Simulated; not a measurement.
# Simulated STM of W(110)-(rectangular two-atom cell)-Cl, longbridge site

Wanted: filled- and empty-state images of W(110)-(rectangular two-atom cell)-Cl, longbridge site.

Method: plane-wave DFT, PBEsol, built-in PAW, in the first sound run; inputs show where later runs differ.

### 1. Starting point

The cell holds 9 atoms: 8 W and 1 Cl. Cell: a = 4.469 Å, b = 3.160 Å, c = 25.883 Å, α = 90.0°, β = 90.0°, γ = 90.0°. Vacuum lies along c.

### 2. Relaxing the slab

The structure is relaxed first, because levels and dipoles at a surface follow the positions of the outer atoms.

The input, input.yaml:

```yaml
crystal:
  lattice:
    - [4.4689148571, 0.0, 0.0]
    - [0.0, 3.16, 0.0]
    - [0.0, 0.0, 25.8832768707]
  atoms:
    - { symbol: W, position: [0.0, 0.0, 0.328397368] }
    - { symbol: W, position: [0.5, 0.5, 0.328397368] }
    - { symbol: W, position: [0.0, 0.5, 0.4147255961] }
    - { symbol: W, position: [0.5, 0.0, 0.4147255961] }
    - { symbol: W, position: [0.0, 0.0, 0.5010538241] }
    - { symbol: W, position: [0.5, 0.5, 0.5010538241] }
    - { symbol: W, position: [0.0, 0.5, 0.5873820522] }
    - { symbol: W, position: [0.5, 0.0, 0.5873820522] }
    - { symbol: Cl, position: [0.0, 0.0, 0.671602632] }
kpoints:
  mp_grid: { grid: [6, 9, 1] }
hamiltonian:
  xc: pbesol
scf:
  occupations: { method: fermi_dirac, width: 0.1 }
  convergence: { dr2_threshold: 1.0e-08 }
efield:
  axis: 3
  dipole_correction: true
  ramp_position: 0.97
  ramp_width: 0.06
relax:
  f_tol: 0.015
  max_steps: 90
  constraints: [{ sites: [0, 1, 2, 3] }]
output:
  write_potential: true
  write_density: true
  volumetric_format: npy
```

On the command line:

```bash
> dft run input.yaml --threads 2 --pin off --max-ram 3072MiB --backend cpu --events-out ev --progress --plain --runs-dir out
```

Numbers of over 12 decimals in the logs are rounded to 6 here.

The log of the run:

```text
Engine: dft, aarch64-unknown-linux-gnu
Pseudopotentials: kind: paw
Pseudopotential: W, paw, valence charge 14, recommended cutoff 420 eV (normal), W.paw
Pseudopotential: Cl, paw, valence charge 7, recommended cutoff 420 eV (normal), Cl.paw
Functional definition: PBEsol
  exchange = pbesol_x
  correlation = pbesol_c
Crystal: 9 atoms, lattice volume = 365.518 Å³
Basis set: ecut = 420 eV, 7163 PW (Γ), exchange–correlation on 60×48×360 points (8 copies of the dense FFT grid, shifted against one another)
Bands: 72, of which v1, the nominal top of the filled ones, is band 60 counted from 1 (59 counted from 0)
Symmetry: 4 space group operations
Space group: Pmm2 (ITA 25), of the structure as read, at distance tolerance 7.1e-5 Å
k-points: 20 of 54
Non-local potential: W, projectors of the file, l = 0: 3, l = 1: 2, l = 2: 2, l = 3: 1
Non-local potential: Cl, projectors of the file, l = 0: 2, l = 1: 2, l = 2: 2
PAW form: soft (Blöchl's): semilocal exchange-correlation on the pseudo side does not see the compensation charge
PAW frozen core: W, regenerated for the run's functional, and the local potential with it (the file was generated under x = pbe(κ = 0.804, μ = 0.219515), c = pbe(β = 0.066725))
PAW frozen core: Cl, regenerated for the run's functional, and the local potential with it (the file was generated under x = pbe(κ = 0.804, μ = 0.219515), c = pbe(β = 0.066725))
PAW one-centre angular grid: W, 590 points (default); XC on 64 Gauss nodes
PAW one-centre angular grid: Cl, 110 points (default); XC on 64 Gauss nodes
Initial density: superposition of atomic densities (neutral atoms: chi_scale 0, normalization atom), corrected by the library's trained network
Initial wavefunctions: pseudopotential atomic-orbital guess
Functional: x = pbesol(κ = 0.804, μ = 0.123457), c = pbesol(β = 0.046)
SCF iter   1: F=—  HF=-83109.210882 eV  |F-HF|=—  |Δ(HF+E_count)|=         —  Δρ=9.75e-3  dr2=4.50e0  ethr=1.77e-3  p=-0.021 e·Å  D=-1.03e-2 V/Å  ΔV_dip=0.27 eV  dr2_dipole=1.90e-1  V_vac-E_F(+/−)=5.42/5.15 eV  ⟨swp⟩=8.9  Hψ=6945  notcnv=0
efield: sawtooth ramp at fractional position 0.9700 (set: `efield.ramp_position`, or a place that a band, a saddle search or an elastic batch's reference lends), width 0.0600; the density the first Hamiltonian is built on has a dipole p = -0.021 e·Å; the dipole correction subtracts the counter field D = -1.03e-2 V/Å, which shifts the + side's vacuum level by +0.27 eV against the − side's; the planar-averaged density in the ramp window peaks in size at 2.3e-5 e/Å³
preconditioner: auto → LDOS  [metal: Δε(μ)=0.017 eV  Ē_g=5.296 eV  σ=0.100 eV  W_gap=0.04  n_scr=66 (ndim 8)  ℏωp=14.4 eV  f_vac=0.540  D(μ)=6.48/eV (n_scr^D=32)  β→1.0]
SCF iter   2: F=—  HF=-83109.033775 eV  |F-HF|=—  |Δ(HF+E_count)|=   1.77e-1  Δρ=4.06e-3  dr2=4.26e-1  ethr=1.77e-3  p=0.019 e·Å  D=9.42e-3 V/Å  ΔV_dip=-0.24 eV  dr2_dipole=4.46e-2  V_vac-E_F(+/−)=4.80/5.04 eV  ⟨swp⟩=2.8  Hψ=1903  notcnv=0
SCF iter   3: F=—  HF=-83109.014124 eV  |F-HF|=—  |Δ(HF+E_count)|=   1.97e-2  Δρ=7.77e-4  dr2=7.97e-3  ethr=3.58e-4  p=0.011 e·Å  D=5.65e-3 V/Å  ΔV_dip=-0.15 eV  dr2_dipole=1.18e-4  V_vac-E_F(+/−)=4.88/5.02 eV  ⟨swp⟩=2.4  Hψ=1753  notcnv=0
SCF iter   4: F=—  HF=-83109.014484 eV  |F-HF|=—  |Δ(HF+E_count)|=   3.60e-4  Δρ=3.12e-4  dr2=1.19e-3  ethr=6.70e-6  p=0.014 e·Å  D=6.92e-3 V/Å  ΔV_dip=-0.18 eV  dr2_dipole=6.52e-5  V_vac-E_F(+/−)=4.84/5.02 eV  ⟨swp⟩=3.0  Hψ=2303  notcnv=0
SCF iter   5: F=—  HF=-83109.014425 eV  |F-HF|=—  |Δ(HF+E_count)|=   5.87e-5  Δρ=1.16e-4  dr2=1.39e-4  ethr=1.00e-6  p=0.014 e·Å  D=7.11e-3 V/Å  ΔV_dip=-0.18 eV  dr2_dipole=9.01e-6  V_vac-E_F(+/−)=4.83/5.02 eV  ⟨swp⟩=2.2  Hψ=2013  notcnv=0
SCF iter   6: F=—  HF=-83109.014412 eV  |F-HF|=—  |Δ(HF+E_count)|=   1.36e-5  Δρ=3.08e-5  dr2=1.30e-5  ethr=1.17e-7  p=0.015 e·Å  D=7.22e-3 V/Å  ΔV_dip=-0.19 eV  dr2_dipole=6.09e-7  V_vac-E_F(+/−)=4.83/5.02 eV  ⟨swp⟩=2.9  Hψ=2170  notcnv=0
SCF iter   7: F=—  HF=-83109.014341 eV  |F-HF|=—  |Δ(HF+E_count)|=   7.05e-5  Δρ=9.19e-6  dr2=6.21e-7  ethr=1.09e-8  p=0.015 e·Å  D=7.23e-3 V/Å  ΔV_dip=-0.19 eV  dr2_dipole=1.45e-8  V_vac-E_F(+/−)=4.83/5.02 eV  ⟨swp⟩=2.5  Hψ=2118  notcnv=0
SCF iter   8: F=—  HF=-83109.014305 eV  |F-HF|=—  |Δ(HF+E_count)|=   3.64e-5  Δρ=3.66e-6  dr2=1.15e-7  ethr=5.22e-10  p=0.015 e·Å  D=7.24e-3 V/Å  ΔV_dip=-0.19 eV  dr2_dipole=4.66e-13  V_vac-E_F(+/−)=4.83/5.02 eV  ⟨swp⟩=3.6  Hψ=3244  notcnv=0
SCF iter   9: F=-83109.014305 eV  HF=-83109.014305 eV  |F-HF|=6.18e-9  |Δ(HF+E_count)|=   1.91e-8  Δρ=9.23e-7  dr2=4.80e-9  ethr=8.40e-12  p=0.015 e·Å  D=7.23e-3 V/Å  ΔV_dip=-0.19 eV  dr2_dipole=1.27e-11  V_vac-E_F(+/−)=4.83/5.02 eV  ⟨swp⟩=10.0  Hψ=12059  notcnv=0
SCF 1 converged in 9 iterations: F = -83109.014305 eV  dr2 = 4.80e-9
  greatest PAW one-centre occupation: 1.000 electrons in one spin orbital (limit 2), on the W atom at site 1 (counted from 0), in its partial waves of l = 0
relax step   1: F+E_penalty+E_count = -83109.01430500 eV  Δ(F+E_penalty+E_count) = +0.000e0 eV  max|allowed force component| = 1.200e0 eV/Å  Δτ_max = 0.0000 Å  (9 SCF iters, accepted)
Initial density: handed on by an earlier stage of this run
Initial wavefunctions: those handed on with the density
iter 1 solved again at ethr=4.95e-4 eV; its pass at ethr=3.10e-3 eV (dr2=5.89e-1 eV) is discarded
SCF iter   1: F=—  HF=-83109.249968 eV  |F-HF|=—  |Δ(HF+E_count)|=         —  Δρ=7.22e-3  dr2=6.08e-1  ethr=4.95e-4  p=0.015 e·Å  D=7.23e-3 V/Å  ΔV_dip=-0.19 eV  dr2_dipole=3.85e-2  V_vac-E_F(+/−)=4.82/5.01 eV  ⟨swp⟩=2.0  Hψ=5328  notcnv=0
efield: sawtooth ramp at fractional position 0.9700 (set: `efield.ramp_position`, or a place that a band, a saddle search or an elastic batch's reference lends), width 0.0600; the density the first Hamiltonian is built on has a dipole p = 0.015 e·Å; the dipole correction subtracts the counter field D = 7.23e-3 V/Å, which shifts the + side's vacuum level by -0.19 eV against the − side's; the planar-averaged density in the ramp window peaks in size at 3.0e-6 e/Å³
preconditioner: auto → LDOS  [metal: Δε(μ)=0.025 eV  Ē_g=5.431 eV  σ=0.100 eV  W_gap=0.06  n_scr=66 (ndim 8)  ℏωp=14.4 eV  f_vac=0.545  D(μ)=6.55/eV (n_scr^D=32)  β→1.0]
SCF iter   2: F=—  HF=-83109.196925 eV  |F-HF|=—  |Δ(HF+E_count)|=   5.30e-2  Δρ=3.91e-3  dr2=1.49e-1  ethr=4.95e-4  p=0.048 e·Å  D=2.40e-2 V/Å  ΔV_dip=-0.62 eV  dr2_dipole=1.24e-3  V_vac-E_F(+/−)=4.38/5.00 eV  ⟨swp⟩=3.5  Hψ=2551  notcnv=0
[...]
SCF iter   5: F=—  HF=-83109.220016 eV  |F-HF|=—  |Δ(HF+E_count)|=   5.82e-5  Δρ=5.93e-5  dr2=3.61e-5  ethr=9.25e-7  p=0.069 e·Å  D=3.42e-2 V/Å  ΔV_dip=-0.89 eV  dr2_dipole=2.37e-9  V_vac-E_F(+/−)=4.13/5.02 eV  ⟨swp⟩=2.3  Hψ=2243  notcnv=0
SCF iter   6: F=—  HF=-83109.219946 eV  |F-HF|=—  |Δ(HF+E_count)|=   6.96e-5  Δρ=1.82e-5  dr2=1.72e-6  ethr=3.04e-8  p=0.069 e·Å  D=3.42e-2 V/Å  ΔV_dip=-0.89 eV  dr2_dipole=3.38e-9  V_vac-E_F(+/−)=4.13/5.02 eV  ⟨swp⟩=2.6  Hψ=2486  notcnv=0
SCF iter   7: F=—  HF=-83109.219918 eV  |F-HF|=—  |Δ(HF+E_count)|=   2.79e-5  Δρ=6.83e-6  dr2=3.61e-7  ethr=1.45e-9  p=0.069 e·Å  D=3.42e-2 V/Å  ΔV_dip=-0.89 eV  dr2_dipole=1.15e-8  V_vac-E_F(+/−)=4.13/5.02 eV  ⟨swp⟩=3.4  Hψ=2957  notcnv=0
SCF iter   8: F=—  HF=-83109.219918 eV  |F-HF|=—  |Δ(HF+E_count)|=   2.81e-8  Δρ=1.99e-6  dr2=1.33e-8  ethr=3.03e-10  p=0.069 e·Å  D=3.42e-2 V/Å  ΔV_dip=-0.89 eV  dr2_dipole=4.43e-10  V_vac-E_F(+/−)=4.13/5.02 eV  ⟨swp⟩=2.2  Hψ=2145  notcnv=0
SCF iter   9: F=-83109.219918 eV  HF=-83109.219918 eV  |F-HF|=5.36e-9  |Δ(HF+E_count)|=   5.59e-8  Δρ=7.08e-7  dr2=3.44e-9  ethr=8.40e-12  p=0.069 e·Å  D=3.42e-2 V/Å  ΔV_dip=-0.89 eV  dr2_dipole=3.61e-12  V_vac-E_F(+/−)=4.13/5.02 eV  ⟨swp⟩=11.8  Hψ=11159  notcnv=0
SCF 3 converged in 9 iterations: F = -83109.219918 eV  dr2 = 3.44e-9
relax step   3: F+E_penalty+E_count = -83109.21991826 eV  Δ(F+E_penalty+E_count) = -5.690e-2 eV  max|allowed force component| = 1.716e-1 eV/Å  Δτ_max = 0.1287 Å  (9 SCF iters, accepted)
[...]
relax step   4: F+E_penalty+E_count = -83109.22773869 eV  Δ(F+E_penalty+E_count) = -7.820e-3 eV  max|allowed force component| = 4.212e-2 eV/Å  Δτ_max = 0.0411 Å  (8 SCF iters, accepted)
[...]
relax step   5: F+E_penalty+E_count = -83109.22779809 eV  Δ(F+E_penalty+E_count) = -5.941e-5 eV  max|allowed force component| = 1.610e-2 eV/Å  Δτ_max = 0.0032 Å  (6 SCF iters, accepted)
SCF iter   1: F=—  HF=-83109.227903 eV  |F-HF|=—  |Δ(HF+E_count)|=         —  Δρ=6.02e-5  dr2=4.02e-5  ethr=3.82e-7  p=0.070 e·Å  D=3.48e-2 V/Å  ΔV_dip=-0.90 eV  dr2_dipole=1.29e-5  V_vac-E_F(+/−)=4.11/5.02 eV  ⟨swp⟩=2.0  Hψ=2332  notcnv=0
efield: sawtooth ramp at fractional position 0.9700 (set: `efield.ramp_position`, or a place that a band, a saddle search or an elastic batch's reference lends), width 0.0600; the density the first Hamiltonian is built on has a dipole p = 0.070 e·Å; the dipole correction subtracts the counter field D = 3.48e-2 V/Å, which shifts the + side's vacuum level by -0.90 eV against the − side's; the planar-averaged density in the ramp window peaks in size at 2.8e-6 e/Å³
SCF iter   2: F=—  HF=-83109.227828 eV  |F-HF|=—  |Δ(HF+E_count)|=   7.50e-5  Δρ=1.82e-5  dr2=3.33e-6  ethr=3.38e-8  p=0.070 e·Å  D=3.49e-2 V/Å  ΔV_dip=-0.90 eV  dr2_dipole=1.09e-11  V_vac-E_F(+/−)=4.11/5.02 eV  ⟨swp⟩=2.0  Hψ=2044  notcnv=0
SCF iter   3: F=—  HF=-83109.227809 eV  |F-HF|=—  |Δ(HF+E_count)|=   1.91e-5  Δρ=8.98e-6  dr2=9.19e-7  ethr=2.79e-9  p=0.070 e·Å  D=3.49e-2 V/Å  ΔV_dip=-0.90 eV  dr2_dipole=1.25e-8  V_vac-E_F(+/−)=4.11/5.02 eV  ⟨swp⟩=3.1  Hψ=2815  notcnv=0
SCF iter   4: F=—  HF=-83109.227809 eV  |F-HF|=—  |Δ(HF+E_count)|=   6.00e-8  Δρ=1.73e-6  dr2=2.86e-8  ethr=7.73e-10  p=0.070 e·Å  D=3.49e-2 V/Å  ΔV_dip=-0.90 eV  dr2_dipole=1.16e-9  V_vac-E_F(+/−)=4.11/5.02 eV  ⟨swp⟩=2.3  Hψ=2042  notcnv=0
SCF iter   5: F=-83109.227809 eV  HF=-83109.227809 eV  |F-HF|=4.48e-9  |Δ(HF+E_count)|=   6.17e-9  Δρ=3.86e-7  dr2=9.42e-10  ethr=8.40e-12  p=0.070 e·Å  D=3.49e-2 V/Å  ΔV_dip=-0.90 eV  dr2_dipole=1.07e-10  V_vac-E_F(+/−)=4.11/5.02 eV  ⟨swp⟩=11.4  Hψ=11041  notcnv=0
SCF 6 converged in 5 iterations: F = -83109.227809 eV  dr2 = 9.42e-10
relax step   6: F+E_penalty+E_count = -83109.22780930 eV  Δ(F+E_penalty+E_count) = -1.120e-5 eV  max|allowed force component| = 2.133e-4 eV/Å  Δτ_max = 0.0009 Å  (5 SCF iters, accepted)
NSCF: frozen V_eff on 20 k-points
the search or the solves at the SCF's close seem to have found levels that the self-consistency loop had missed (the run counts 1). By its estimate they hold under 1e-12 electrons; where the run keeps them, the occupations were computed again with them
WARN: The output density's exchange-correlation potential varies sharply where the density is thin. Do not read a vacuum level from v_tot or v_xc, or from such a field of the output density. On a cell that repeats whose density bears no net charge and no dipole along the vacuum's axis use v_es (v_loc + v_h of the components); under efield.dipole_correction with no amplitude use v_es + v_field, which holds any externa [...]
SCF converged after 5 iterations
Free energy (F): -83109.227809 eV
Harris-Foulkes:  -83109.227809 eV  (|F-HF|=4.48e-9)
Internal energy: -83109.017708 eV  (E = F + TS)
E sigma→0 (E₀):  -83109.122759 eV
Entropy (-TS):   -0.210102 eV (-23.345 meV/atom)
Fermi energy:    5.547287 eV
Dipole field:    D = 0.034866 V/Å  (p = 0.070429 e·Å, saw-weighted, corrected)
Work function:   Φ+ = 4.1137 eV   Φ− = 5.0162 eV
Levels:          The Fermi level and band energies are counted from a zero that moves with the ramp; work functions are not
--- Per-component energies (eV) ---
  E_band       = -2583.577508
  E_kinetic    = 3754.188408
  E_local      = -163107.647269  (includes V_loc(G=0)·N_el)
  E_nonlocal   = 59.305022
  E_hartree    = 79871.770562
  E_xc         = -2220.737993
  E_vxc        = -2021.434052  (∫ρ·V_xc dr)
  E_paw        = -68130.850694  (= ΣΔE_a)
  E_vpaw       = -1014.853562  (= ΣTr[D̂ρ^β])
  E_aug_tail   = -0.000395  (compensation charges beyond the density's cutoff)
  E_efield     = 0.001228  (sawtooth field / dipole correction)
  E_vefield    = 3.329245  (∫n·V_field dr)
  E_ewald      = 66663.100653
  E_core_change = 1.852770  (= ΣΔE_core)
  E_smearing   = -0.210102  (= −TS)
  E_closure    = -0.000000  (closes the sum)
  Σ components = -83109.227809   (vs F -83109.227809, Δ=0.00e0)
--- Forces (eV/Å), atoms counted from 1 ---
  atom   1  W      0.00000000     0.00000000     0.55924382
  atom   2  W      0.00000000     0.00000000     0.81489800
  atom   3  W     -0.00000000     0.00000000    -0.42930060
  atom   4  W     -0.00000000     0.00000000    -0.94477000
  atom   5  W     -0.00000000     0.00000000    -0.00007070
  atom   6  W     -0.00000000     0.00000000    -0.00014570
  atom   7  W      0.00000000     0.00000000     0.00019518
  atom   8  W      0.00000000     0.00000000     0.00016598
  atom   9  Cl    -0.00000000     0.00000000    -0.00021333
  max |Σ_I F_I| component: 2.65e-6 eV/Å
--- Band table (eV; the first three rows and the last of 20) ---
  k-point 0: bands = [... 56 lower, 4.6992, 5.3506, 5.7099, 6.2495, 6.4024, 6.4081, 6.6913, 6.9268, ... 8 higher]
  k-point 1: bands = [... 56 lower, 4.8686, 5.3616, 5.4300, 6.0646, 6.2862, 6.5890, 6.9821, 7.0154, ... 8 higher]
  k-point 2: bands = [... 56 lower, 4.4615, 4.8554, 5.6442, 5.8915, 6.1873, 6.1976, 6.4580, 6.5220, ... 8 higher]
  k-point 19: bands = [... 56 lower, 5.5736, 6.0813, 6.0862, 6.8639, 7.1355, 7.2115, 7.2678, 7.4432, ... 8 higher]
--- Relaxed structure (6 steps of the walk, 6 accepted, 0 SCFs on fresh bases) ---
  F+E_penalty+E_count = -83109.22780930 eV   max|allowed force component| = 2.133e-4 eV/Å
  atoms:
    - { symbol: W, position: [0.0, 0.0, 0.328397368] }
    - { symbol: W, position: [0.500000, 0.500000, 0.328397368] }
    - { symbol: W, position: [0.0, 0.500000, 0.4147255961] }
    - { symbol: W, position: [0.500000, 0.0, 0.4147255961] }
    - { symbol: W, position: [-1.7455166987286903e-18, 0.0, 0.499244] }
    - { symbol: W, position: [0.500000, 0.500000, 0.502231] }
    - { symbol: W, position: [-2.7016850204891282e-18, 0.500000, 0.584581] }
    - { symbol: W, position: [0.500000, 0.0, 0.584189] }
    - { symbol: Cl, position: [-1.081677835553549e-17, 0.0, 0.660388] }
```

It took 4.3 min on 2 threads of Arm Neoverse N1, shared host; peak memory 0.8 GiB.

This run has no spin polarisation although its electron count is odd.

Relaxation path:

```csv
step,energy less that of the first step (eV),largest force component (eV/Å)
1,0.0000,1.2004
2,-0.1487,1.0399
3,-0.2056,0.1716
4,-0.2134,0.0421
5,-0.2135,0.0161
6,-0.2135,0.0002
```

Forces are held to the 4 operations that the run works with; a distortion that breaks them can't arise in this run.

The atoms that moved most (Å):

```csv
atom,dx,dy,dz,length
Cl9,0.000,0.000,-0.290,0.290
W8,0.000,0.000,-0.083,0.083
W7,0.000,0.000,-0.072,0.072
W5,0.000,0.000,-0.047,0.047
W6,0.000,0.000,0.030,0.030
```

This step gave:

```
energy at zero smearing        : -83109.1228 eV
work function, upper face      : 4.114 eV
work function, lower face      : 5.016 eV
dipole along the normal        : 0.07043 e·Å
step between the vacuum levels : -0.9024 eV
```

The relaxation took 6 steps and lowered the energy by 0.21 eV; the largest force on the free atoms ends at 2.1e-4 eV/Å.

The work function of the upper face is 4.11 eV.

(Continued in part 2 of 3.)

[Logs are printed without paths, hosts, clocks, repeated set-up lines and the standing remarks that a program may print on its own settings, such as how far it seeks lower states.]

[Hosts, paths, dates, database ids (printed as entryN), source tags and the programs' standing remarks are cut or masked in the printed files.]
